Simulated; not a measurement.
# Simulated STM of 1T-GeCl2, 3 layers, AB

Aim: Tersoff-Hamann images and vacuum spectra of 1T-GeCl2, 3 layers, AB.

Method: plane-wave DFT, r2SCAN-D4, built-in PAW, in the first sound run; inputs show where later runs differ.

### 1. Set-up

The cell holds 9 atoms: 6 Cl and 3 Ge. Cell: a = 3.039 Å, b = 3.039 Å, c = 58.965 Å, α = 90.0°, β = 90.0°, γ = 120.0°. Vacuum lies along c.

### 2. Relaxing the slab

The starting cell is a guess, so the in-plane lattice and the atoms are relaxed first, with the slab cut off from its images along the normal.

The input, input.yaml:

```yaml
crystal:
  lattice:
    - [3.03854, 0.0, 0.0]
    - [-1.51927, 2.6314528304, 0.0]
    - [0.0, 0.0, 58.9649015479]
  atoms:
    - { symbol: Cl, position: [0.6666666667, 0.3333333333, 0.3815829317] }
    - { symbol: Ge, position: [0.0, 0.0, 0.4035307384] }
    - { symbol: Cl, position: [0.3333333333, 0.6666666667, 0.425478545] }
    - { symbol: Cl, position: [0.0, 0.0, 0.4780521934] }
    - { symbol: Ge, position: [0.3333333333, 0.6666666667, 0.5] }
    - { symbol: Cl, position: [0.6666666667, 0.3333333333, 0.5219478066] }
    - { symbol: Cl, position: [0.6666666667, 0.3333333333, 0.574521455] }
    - { symbol: Ge, position: [0.0, 0.0, 0.5964692616] }
    - { symbol: Cl, position: [0.3333333333, 0.6666666667, 0.6184170683] }
  periodic: [true, true, false]
kpoints:
  mp_grid: { grid: [10, 10, 1] }
hamiltonian:
  xc: r2scan
  dispersion: d4
scf:
  occupations: { method: fermi_dirac, width: 0.05 }
  convergence: { dr2_threshold: 1.0e-09 }
relax:
  f_tol: 0.015
  max_steps: 90
  cell: {}
output:
  write_potential: true
  write_density: true
  volumetric_format: npy
```

Run with:

```bash
$ dft run input.yaml --threads 4 --pin off --max-ram 6144MiB --backend cpu --events-out ev --progress --plain --runs-dir out
```

Numbers of over 12 decimals in the logs are rounded to 6 here.

What it wrote:

```text
Warning: relax.cell: scf.convergence.dr2_threshold = 1e-9 eV is looser than the 1.56708015578e-10 eV advised for a relaxation that steers and ends on the stress (1e-10 eV for each atom of the cell: 9, times the square of relax.cell.stress_2d_tol = 0.05 N/m over 24.0 Å (the atoms' height at the walk's start and 5 Å past either face), 2.086e-2 GPa, over a crystal's default 0.05). What an SCF threshold leaves in a stress goes as its square root, and in the free energy as the threshold itself, and one threshold admits the most on a small cell: [figures from the program's tests cut] Set scf.convergence.dr2_threshold to 1.56708015578e-10 eV or tighter. [rest of the remark cut]
Engine: dft, x86_64-unknown-linux-gnu
Pseudopotentials: kind: paw
Pseudopotential: Cl, paw, valence charge 7, recommended cutoff 500 eV (meta_gga), Cl.paw
Pseudopotential: Ge, paw, valence charge 14, recommended cutoff 500 eV (meta_gga), Ge.paw
Functional definition: r2SCAN
  parameter k0 = 0.174
  parameter k1 = 0.065
  parameter a1 = 4.9479
  exchange = r2scan_x(k0 = k0, k1 = k1, a1 = a1)
  correlation = r2scan_c
Crystal: 9 atoms, lattice volume = 471.470 Å³
Basis set: ecut = 500 eV, 12131 PW (Γ), exchange–correlation on 96×96×1728 points (64 copies of the dense FFT grid, shifted against one another)
Bands: 51, of which v1, the nominal top of the filled ones, is band 42 counted from 1 (41 counted from 0)
Symmetry: 6 space group operations
Space group: P3m1 (ITA 156), of the structure as read, at distance tolerance 7.8e-5 Å
k-points: 14 of 100 (time reversal used)
Non-local potential: Cl, projectors of the file, l = 0: 2, l = 1: 2, l = 2: 2
Non-local potential: Ge, projectors of the file, l = 0: 2, l = 1: 2, l = 2: 3, l = 3: 1
PAW form: soft (Blöchl's): semilocal exchange-correlation on the pseudo side does not see the compensation charge
PAW frozen core: Cl, regenerated for the run's functional (the file was generated under x = pbe(κ = 0.804, μ = 0.219515), c = pbe(β = 0.066725))
PAW frozen core: Ge, regenerated for the run's functional (the file was generated under x = pbe(κ = 0.804, μ = 0.219515), c = pbe(β = 0.066725))
PAW one-centre angular grid: Cl, 302 points (default); XC on 160 Gauss nodes
PAW one-centre angular grid: Ge, 590 points (default); XC on 160 Gauss nodes
Initial density: superposition of atomic densities (neutral atoms: chi_scale 0, normalization atom), corrected by the library's trained network
Initial wavefunctions: pseudopotential atomic-orbital guess
Functional: x = r2scan, c = r2scan; τ floored in thin density (d = 2e-4 eV/Å³)
SCF iter   1: F=—  HF=-19398.609967 eV  |F-HF|=—  |Δ(HF+E_count)|=         —  Δρ=5.56e-3  dr2=1.87e-1  dr2_τ=1.55e-1  ethr=1.77e-3  ⟨swp⟩=19.3  Hψ=5853  notcnv=0  defer=1
preconditioner: auto → Resta (q_TF=auto, 2.047 Å⁻¹)  ε∞=1.9  [insulator: Δε(μ)=0.503 eV  Ē_g=13.097 eV  σ=0.050 eV  W_gap=0.98  n_scr=38 (ndim 8)  ℏωp=12.2 eV  f_vac=0.705  D(μ)=0.01/eV (n_scr^D=0)  ε∞_Penn≈1.9  vacuum switching on, ρ_ref=1.2e-2 e/Å³]
SCF iter   2: F=—  HF=-19398.994356 eV  |F-HF|=—  |Δ(HF+E_count)|=   3.84e-1  Δρ=3.33e-3  dr2=5.36e-2  dr2_τ=2.66e-3  ethr=2.23e-4  ⟨swp⟩=4.7  Hψ=1934  notcnv=0  defer=25
SCF iter   3: F=—  HF=-19399.004058 eV  |F-HF|=—  |Δ(HF+E_count)|=   9.70e-3  Δρ=2.16e-3  dr2=1.06e-1  dr2_τ=1.46e-3  ethr=6.38e-5  ⟨swp⟩=5.2  Hψ=2070  notcnv=0  defer=26
SCF iter   4: F=—  HF=-19398.997699 eV  |F-HF|=—  |Δ(HF+E_count)|=   6.36e-3  Δρ=1.33e-3  dr2=1.55e-2  dr2_τ=3.09e-4  ethr=6.38e-5  ⟨swp⟩=4.9  Hψ=1271  notcnv=0  defer=28
SCF iter   5: F=—  HF=-19398.998814 eV  |F-HF|=—  |Δ(HF+E_count)|=   1.11e-3  Δρ=3.84e-4  dr2=1.58e-3  dr2_τ=2.29e-5  ethr=1.85e-5  ⟨swp⟩=3.1  Hψ=1085  notcnv=0  defer=26
SCF iter   6: F=—  HF=-19398.999036 eV  |F-HF|=—  |Δ(HF+E_count)|=   2.22e-4  Δρ=1.61e-4  dr2=7.77e-4  dr2_τ=1.16e-5  ethr=1.88e-6  ⟨swp⟩=3.9  Hψ=1622  notcnv=0  defer=24
SCF iter   7: F=—  HF=-19398.998980 eV  |F-HF|=—  |Δ(HF+E_count)|=   5.55e-5  Δρ=8.13e-5  dr2=2.27e-5  dr2_τ=6.78e-7  ethr=9.25e-7  ⟨swp⟩=2.4  Hψ=921  notcnv=0  defer=24
SCF iter   8: F=—  HF=-19398.999001 eV  |F-HF|=—  |Δ(HF+E_count)|=   2.01e-5  Δρ=4.29e-5  dr2=6.01e-5  dr2_τ=7.36e-7  ethr=2.70e-8  ⟨swp⟩=3.5  Hψ=1785  notcnv=0  defer=24
SCF iter   9: F=—  HF=-19398.998997 eV  |F-HF|=—  |Δ(HF+E_count)|=   3.39e-6  Δρ=3.38e-5  dr2=2.18e-5  dr2_τ=3.41e-7  ethr=2.70e-8  ⟨swp⟩=2.9  Hψ=979  notcnv=0  defer=24
SCF iter  10: F=—  HF=-19398.998996 eV  |F-HF|=—  |Δ(HF+E_count)|=   1.54e-6  Δρ=1.71e-5  dr2=1.99e-6  dr2_τ=1.59e-8  ethr=2.60e-8  ⟨swp⟩=2.6  Hψ=1007  notcnv=0  defer=24
SCF iter  11: F=—  HF=-19398.999032 eV  |F-HF|=—  |Δ(HF+E_count)|=   3.60e-5  Δρ=2.61e-6  dr2=3.89e-8  dr2_τ=2.35e-9  ethr=2.37e-9  ⟨swp⟩=3.1  Hψ=1599  notcnv=0  defer=26
SCF iter  12: F=—  HF=-19398.999032 eV  |F-HF|=—  |Δ(HF+E_count)|=   2.58e-8  Δρ=8.40e-7  dr2=9.98e-9  dr2_τ=3.22e-10  ethr=4.64e-11  ⟨swp⟩=3.9  Hψ=1944  notcnv=0  defer=24
SCF iter  13: F=—  HF=-19398.999032 eV  |F-HF|=—  |Δ(HF+E_count)|=   2.95e-9  Δρ=8.58e-7  dr2=1.91e-8  dr2_τ=1.98e-10  ethr=1.19e-11  ⟨swp⟩=3.2  Hψ=1526  notcnv=0  defer=23
SCF iter  14: F=—  HF=-19398.999032 eV  |F-HF|=—  |Δ(HF+E_count)|=   1.59e-9  Δρ=5.00e-7  dr2=2.23e-9  dr2_τ=1.92e-11  ethr=1.19e-11  ⟨swp⟩=2.7  Hψ=968  notcnv=0  defer=23
SCF iter  15: F=-19398.999032 eV  HF=-19398.999032 eV  |F-HF|=1.39e-9  |Δ(HF+E_count)|=  1.13e-10  Δρ=2.25e-7  dr2=4.78e-10  dr2_τ=3.19e-12  ethr=1.19e-12  ⟨swp⟩=12.1  Hψ=5849  notcnv=0
SCF 1 converged in 15 iterations: F = -19398.999032 eV  dr2 = 4.78e-10
  greatest PAW one-centre occupation: 0.999 electrons in one spin orbital (limit 2), on the Ge atom at site 1 (counted from 0), in its partial waves of l = 2
relax step   1: F+E_penalty+E_count = -19398.99903154 eV  Δ(F+E_penalty+E_count) = +0.000e0 eV  max|allowed force component| = 7.222e0 eV/Å  Δτ_max = 0.0000 Å  P = +152.007 N/m  Ω = 471.470 Å³  fix = [c, alpha, beta]  reactions: c +0.000 N/m  (15 SCF iters, accepted)
Crystal: 9 atoms, lattice volume = 518.449 Å³
Basis set: ecut = 500 eV, 13097 PW (Γ), exchange–correlation on 96×96×1728 points (64 copies of the dense FFT grid, shifted against one another)
Initial density: handed on by an earlier stage of this run
Initial wavefunctions: those handed on with the density
iter 1 solved again at ethr=8.44e-4 eV; its pass at ethr=3.10e-3 eV (dr2=7.09e-1 eV) is discarded
SCF iter   1: F=—  HF=-19408.441538 eV  |F-HF|=—  |Δ(HF+E_count)|=         —  Δρ=7.47e-3  dr2=7.23e-1  dr2_τ=1.95e0  ethr=8.44e-4  ⟨swp⟩=1.6  Hψ=4776  notcnv=0
[...]
relax step  12: F+E_penalty+E_count = -19417.67792461 eV  Δ(F+E_penalty+E_count) = -7.172e-2 eV  max|allowed force component| = 9.635e-4 eV/Å  Δτ_max = 0.0000 Å  P = +1.316 N/m  Ω = 750.857 Å³  fix = [c, alpha, beta]  reactions: c +0.000 N/m  stress off target by 1.32e0 N/m on what of the cell is left free  SCF on the basis re-selected at this cell (its energy is not comparable with the rows above)  (10 SCF iters)
relax step  13: F+E_penalty+E_count = -19417.68767890 eV  Δ(F+E_penalty+E_count) = -9.754e-3 eV  max|allowed force component| = 1.619e-2 eV/Å  Δτ_max = 0.0239 Å  P = +0.377 N/m  Ω = 761.669 Å³  energy of the carried Pulay correction = -4.795e-4 eV  fix = [c, alpha, beta]  reactions: c +0.000 N/m  (10 SCF iters, accepted)
relax step  14: F+E_penalty+E_count = -19417.68533146 eV  Δ(F+E_penalty+E_count) = +2.347e-3 eV  max|allowed force component| = 1.130e-2 eV/Å  Δτ_max = 0.0598 Å  P = -0.766 N/m  Ω = 778.854 Å³  energy of the carried Pulay correction = -1.230e-3 eV  fix = [c, alpha, beta]  (10 SCF iters, rejected (line search))
relax step  15: F+E_penalty+E_count = -19417.68945581 eV  Δ(F+E_penalty+E_count) = -1.777e-3 eV  max|allowed force component| = 5.762e-3 eV/Å  Δτ_max = 0.0290 Å  P = +0.058 N/m  Ω = 767.560 Å³  energy of the carried Pulay correction = -7.384e-4 eV  fix = [c, alpha, beta]  reactions: c +0.000 N/m  (10 SCF iters, accepted)
relax step  16: F+E_penalty+E_count = -19417.68969185 eV  Δ(F+E_penalty+E_count) = -2.360e-4 eV  max|allowed force component| = 1.657e-3 eV/Å  Δτ_max = 0.0301 Å  P = -0.018 N/m  Ω = 769.261 Å³  energy of the carried Pulay correction = -8.129e-4 eV  fix = [c, alpha, beta]  reactions: c -0.000 N/m  (10 SCF iters, accepted)
iter 1 solved again at ethr=2.01e-7 eV; its pass at ethr=3.10e-3 eV (dr2=1.69e-4 eV) is discarded
SCF iter   1: F=—  HF=-19417.689906 eV  |F-HF|=—  |Δ(HF+E_count)|=         —  Δρ=4.61e-5  dr2=4.68e-7  dr2_τ=9.44e-7  ethr=2.01e-7  ⟨swp⟩=5.0  Hψ=6590  notcnv=0
preconditioner: auto → Resta (q_TF=auto, 1.886 Å⁻¹)  ε∞=1.9  [insulator: Δε(μ)=2.918 eV  Ē_g=10.287 eV  σ=0.050 eV  W_gap=1.00  n_scr=64 (ndim 8)  ℏωp=9.8 eV  f_vac=0.690  D(μ)=0.00/eV (n_scr^D=0)  ε∞_Penn≈1.9  vacuum switching on, ρ_ref=7.7e-3 e/Å³]
SCF iter   2: F=—  HF=-19417.690225 eV  |F-HF|=—  |Δ(HF+E_count)|=   3.20e-4  Δρ=2.36e-5  dr2=1.87e-7  dr2_τ=2.90e-6  ethr=5.58e-10  ⟨swp⟩=4.2  Hψ=2126  notcnv=0
SCF iter   3: F=—  HF=-19417.690483 eV  |F-HF|=—  |Δ(HF+E_count)|=   2.57e-4  Δρ=7.73e-6  dr2=2.85e-8  dr2_τ=1.46e-7  ethr=2.23e-10  ⟨swp⟩=3.1  Hψ=1668  notcnv=0
SCF iter   4: F=—  HF=-19417.690542 eV  |F-HF|=—  |Δ(HF+E_count)|=   5.91e-5  Δρ=8.66e-7  dr2=1.82e-8  dr2_τ=1.30e-9  ethr=3.39e-11  ⟨swp⟩=4.0  Hψ=1808  notcnv=0
SCF iter   5: F=—  HF=-19417.690542 eV  |F-HF|=—  |Δ(HF+E_count)|=   6.25e-7  Δρ=3.73e-7  dr2=2.82e-9  dr2_τ=6.94e-11  ethr=2.16e-11  ⟨swp⟩=2.5  Hψ=1004  notcnv=0
SCF iter   6: F=-19417.690542 eV  HF=-19417.690542 eV  |F-HF|=1.47e-9  |Δ(HF+E_count)|=   1.68e-8  Δρ=1.28e-7  dr2=3.06e-10  dr2_τ=1.50e-11  ethr=1.19e-12  ⟨swp⟩=12.0  Hψ=4955  notcnv=0
SCF 17 converged in 6 iterations: F = -19417.690542 eV  dr2 = 3.06e-10
relax step  17: F+E_penalty+E_count = -19417.69054238 eV  Δ(F+E_penalty+E_count) = -8.505e-4 eV  max|allowed force component| = 1.609e-3 eV/Å  Δτ_max = 0.0000 Å  P = -0.015 N/m  Ω = 769.261 Å³  fix = [c, alpha, beta]  reactions: c -0.000 N/m  stress off target by 1.45e-2 N/m on what of the cell is left free  SCF on the basis re-selected at this cell (its energy is not comparable with the rows above)  (6 SCF iters)
basis re-selected at this cell: Δ(F+E_penalty+E_count) = -8.505e-4 eV, ΔP = +0.004 N/m vs the last step (what re-selecting the basis moved, of the pressure what is left beyond the Pulay correction that the steps carried, after the strain that the cell walked since its last selection, with what the two solves' SCF thresholds leave and, on support functions, any second-order correction that the steps lacked; it is no m [...]
WARN: The output density's exchange-correlation potential varies sharply where the density is thin. Do not read a vacuum level from v_tot or v_xc, or from such a field of the output density. On a cell that repeats whose density bears no net charge and no dipole along the vacuum's axis use v_es (v_loc + v_h of the components); under efield.dipole_correction with no amplitude use v_es + v_field, which holds any externa [...]
SCF converged after 6 iterations
Free energy (F): -19417.690542 eV
Harris-Foulkes:  -19417.690542 eV  (|F-HF|=1.47e-9)
Internal energy: -19417.690542 eV  (E = F + TS)
E sigma→0 (E₀):  -19417.690542 eV
Fermi energy:    -5.637960 eV
--- Per-component energies (eV) ---
  E_band       = -1642.422140
  E_kinetic    = 1282.799458
  E_local      = -434424.497450  (includes V_loc(G=0)·N_el)
  E_nonlocal   = 1406.458889
  E_hartree    = 215970.532478
  E_xc         = -826.579025
  E_vxc        = -1005.467088  (∫ρ·V_xc dr)
  E_paw        = -10073.821441  (= ΣΔE_a)
  E_vpaw       = -897.615765  (= ΣTr[D̂ρ^β])
  E_aug_tail   = 0.000269  (compensation charges beyond the density's cutoff)
  E_vtau       = 54.826970  (kinetic-family band-sum trace: ∫τ·v_τ [+ j·A + Jᵃ·Aᵃ] dr)
  E_ewald      = 207252.162529
  E_disp       = -0.670511  (pairwise vdW)
  E_core_change = -4.075738  (= ΣΔE_core)
  E_smearing   = -0.000000  (= −TS)
  E_closure    = 0.000000  (closes the sum)
  Σ components = -19417.690542   (vs F -19417.690542, Δ=0.00e0)
--- Forces (eV/Å), atoms counted from 1 ---
  atom   1  Cl     0.00000000    -0.00000000     0.00159917
  atom   2  Ge     0.00000000    -0.00000000     0.00112484
  atom   3  Cl     0.00000000     0.00000000     0.00031588
  atom   4  Cl     0.00000000    -0.00000000     0.00053405
  atom   5  Ge     0.00000000     0.00000000    -0.00058429
  atom   6  Cl     0.00000000     0.00000000    -0.00096262
  atom   7  Cl     0.00000000    -0.00000000    -0.00035304
  atom   8  Ge     0.00000000    -0.00000000    -0.00069473
  atom   9  Cl     0.00000000     0.00000000    -0.00106356
  max |Σ_I F_I| component: 8.43e-5 eV/Å
--- 2D stress c σ (N/m, compression-positive) ---
       -0.014519       0.000000      -0.000000
        0.000000      -0.014519      -0.000000
       -0.000000      -0.000000      -0.000000
  P = ½ c Tr σ = -0.0145 N/m
--- Band table (eV; the first three rows and the last of 14) ---
  k-point 0: bands = [... 38 lower, -8.9038, -8.0112, -7.7252, -7.4551, -4.2549, -4.2102, -4.1715, -2.8792, ... 5 higher]
  k-point 1: bands = [... 38 lower, -8.8635, -7.6823, -7.5067, -7.3391, -3.9497, -3.9124, -3.8791, -2.9841, ... 5 higher]
  k-point 2: bands = [... 38 lower, -8.8610, -7.3826, -7.3213, -7.2573, -3.5981, -3.5008, -3.4116, -2.7609, ... 5 higher]
  k-point 13: bands = [... 38 lower, -8.9934, -7.2498, -7.2180, -7.1725, -2.4589, -2.3322, -2.2888, -2.2509, ... 5 higher]
--- Relaxed structure (15 steps of the walk, 14 accepted, 2 SCFs on fresh bases) ---
  F+E_penalty+E_count = -19417.69054238 eV   max|allowed force component| = 1.609e-3 eV/Å   (the final SCF, on the basis selected at the relaxed cell)
  cell:  # Å, volume = 769.2614 Å³
    - [3.881279, 0, 0]
    - [-1.940639, 3.361286, 0]
    - [0, 0, 58.9649015479]
  atoms:
    - { symbol: Cl, position: [0.666667, 0.333333, 0.369793] }
    - { symbol: Ge, position: [-2.1237615151153557e-17, 0, 0.394994] }
    - { symbol: Cl, position: [0.333333, 0.666667, 0.420123] }
    - { symbol: Cl, position: [-1.7282462614532503e-17, 0, 0.471105] }
    - { symbol: Ge, position: [0.333333, 0.666667, 0.496246] }
    - { symbol: Cl, position: [0.666667, 0.333333, 0.521434] }
    - { symbol: Cl, position: [0.666667, 0.333333, 0.583593] }
    - { symbol: Ge, position: [3.0577265708772894e-17, 0, 0.608760] }
    - { symbol: Cl, position: [0.333333, 0.666667, 0.633952] }
```

Run time: 5 min. Hardware: 4 threads of Intel Xeon Platinum 8488C (Sapphire Rapids), shared host; peak memory 2.9 GiB.

Step by step:

| step | energy less that of the first step (eV) | largest force component (eV/Å) | volume (Å³) |
| --- | --- | --- | --- |
| 1 | 0.0000 | 7.2216 | 471.47 |
| 2 | -10.1958 | 4.0175 | 518.45 |
| 3 | -14.8860 | 1.6992 | 560.80 |
| 4 | -16.9002 | 0.7687 | 612.02 |
| 5 | -17.9676 | 0.2791 | 665.48 |
| 6 | -18.4693 | 0.2004 | 722.67 |
| 7 | -18.5929 | 0.0551 | 759.04 |
| 8 | -18.6049 | 0.0305 | 750.06 |
| 9 | -18.6063 | 0.0226 | 751.31 |
| 10 | -18.6068 | 0.0451 | 750.70 |
| 11 | -18.6072 | 0.0019 | 750.86 |
| 12* | -18.6789 | 0.0010 | 750.86 |
| 13 | -18.6886 | 0.0162 | 761.67 |
| 14 | -18.6863 | 0.0113 | 778.85 |
| 15 | -18.6904 | 0.0058 | 767.56 |
| 16 | -18.6907 | 0.0017 | 769.26 |
| 17* | -18.6915 | 0.0016 | 769.26 |

Relaxation steps marked * repeat the geometry before them on a plane-wave basis chosen anew for their cell, so energy and pressure can jump there. Relaxation step 14 was tried and not accepted.

The run keeps the 6 symmetry operations that it works with, so distortions that break them were not tested.

| cell as run | before | after | change |
| --- | --- | --- | --- |
| a (Å) | 3.039 | 3.881 | +27.7 % |
| b (Å) | 3.039 | 3.881 | +27.7 % |

The atoms that moved most (Å, along periodic axes as changes of fractional coordinates times the final cell, across vacuum about the mean position):

| atom | dx | dy | dz | length |
| --- | --- | --- | --- | --- |
| Cl9 | 0.000 | 0.000 | 0.916 | 0.916 |
| Ge8 | 0.000 | 0.000 | 0.725 | 0.725 |
| Cl1 | 0.000 | 0.000 | -0.695 | 0.695 |
| Cl7 | 0.000 | 0.000 | 0.535 | 0.535 |
| Ge2 | 0.000 | 0.000 | -0.503 | 0.503 |
| Cl4 | 0.000 | 0.000 | -0.410 | 0.410 |
| Cl3 | 0.000 | 0.000 | -0.316 | 0.316 |
| Ge5 | 0.000 | 0.000 | -0.221 | 0.221 |

Numbers from this step:

* gap on the k-mesh: 2.918 eV

The lattice constant a goes from 3.039 to 3.881 Å.

[end of part 1 of 3]

[Logs are printed without paths, hosts, clocks, repeated set-up lines and the standing remarks that a program may print on its own settings, such as how far it seeks lower states.]

[Hosts, paths, dates, database ids (printed as entryN), source tags and the programs' standing remarks are cut or masked in the printed files.]
